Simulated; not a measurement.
# black phosphorene bilayer, AB: gap against displacement field D/eps0, fitted and tested on a withheld row

System: black phosphorene bilayer, AB, 8 P in the cell. Cell as run: a = 4.320, b = 3.306, c = 44.938 Å, angles 90.0, 90.0, 90.0°, 8 atoms. From the study “The black phosphorene bilayer (AB) between two gates”.

Method: plane-wave DFT, PBE-D3(BJ), built-in PAW; response to a displacement field between two gates.

The smaller of the gaps on the path and on the k-mesh, counted as 0 under 0.03 eV.

The table, with one value held back:

```tsv
displacement field D/eps0 (V/nm)	gap (eV)
-1.8095	0.0884
0	?
0.90476	0.0924
1.8095	0.0884
2.7143	0.0818
3.619	0.0727
```

Q: Choose a law, fit it, and give the withheld gap (displacement field D/eps0 = 0 V/nm).

**Law.** A field shifts band edges to first order where they sit on different layers and to second order through mixing, so the gap is fitted as a parabola in the field. In symbols, E_g = c0 + c1 D + c2 D², with gap in eV.

**Fit.** Least squares on 5 rows gives c0 = 0.093665, c1 = 2.6409e-6 and c2 = -0.0016041.

```tsv
displacement field D/eps0 (V/nm)	computed	fit	computed − fit
-1.8095	0.0884	0.08841	-0.00001
0.90476	0.0924	0.09235	0.00005
1.8095	0.0884	0.08842	-0.00002
2.7143	0.0818	0.08185	-0.00005
3.619	0.0727	0.07267	0.00003
```

The linear term is 2.6e-6 eV per V/nm and the quadratic one -0.0016 eV per (V/nm)².

**Prediction.** At displacement field D/eps0 = 0 V/nm the law predicts 0.09366 eV. The computed value is 0.0937 eV, within one unit of its last digit of the prediction. The row lies between fitted rows, so this is an interpolation. The miss is of the size of the rounding of the printed values.

Wall times in the study that this comes from, which may hold more runs than are used here (PBE-D3(BJ), P, 8 atoms, k-mesh 16×22×1, cutoff 420 eV), all on 4 threads of Arm Neoverse V2, shared host:

| run | runs | wall time |
| --- | --- | --- |
| SCF, bands and DOS | 3 | 98 s to 1.9 min each |
| SCF and bands | 3 | 1.8 to 1.9 min each |

[Logs are printed without paths, hosts, clocks, repeated set-up lines and the standing remarks that a program may print on its own settings, such as how far it seeks lower states.]

[Hosts, paths, dates, database ids (printed as entryN), source tags and the programs' standing remarks are cut or masked in the printed files.]

[Maps of the electrostatic potential energy from the program leave out the sawtooth potential of an applied field or a dipole correction, so their vacuum need not be flat; planar profiles and work functions include it.]
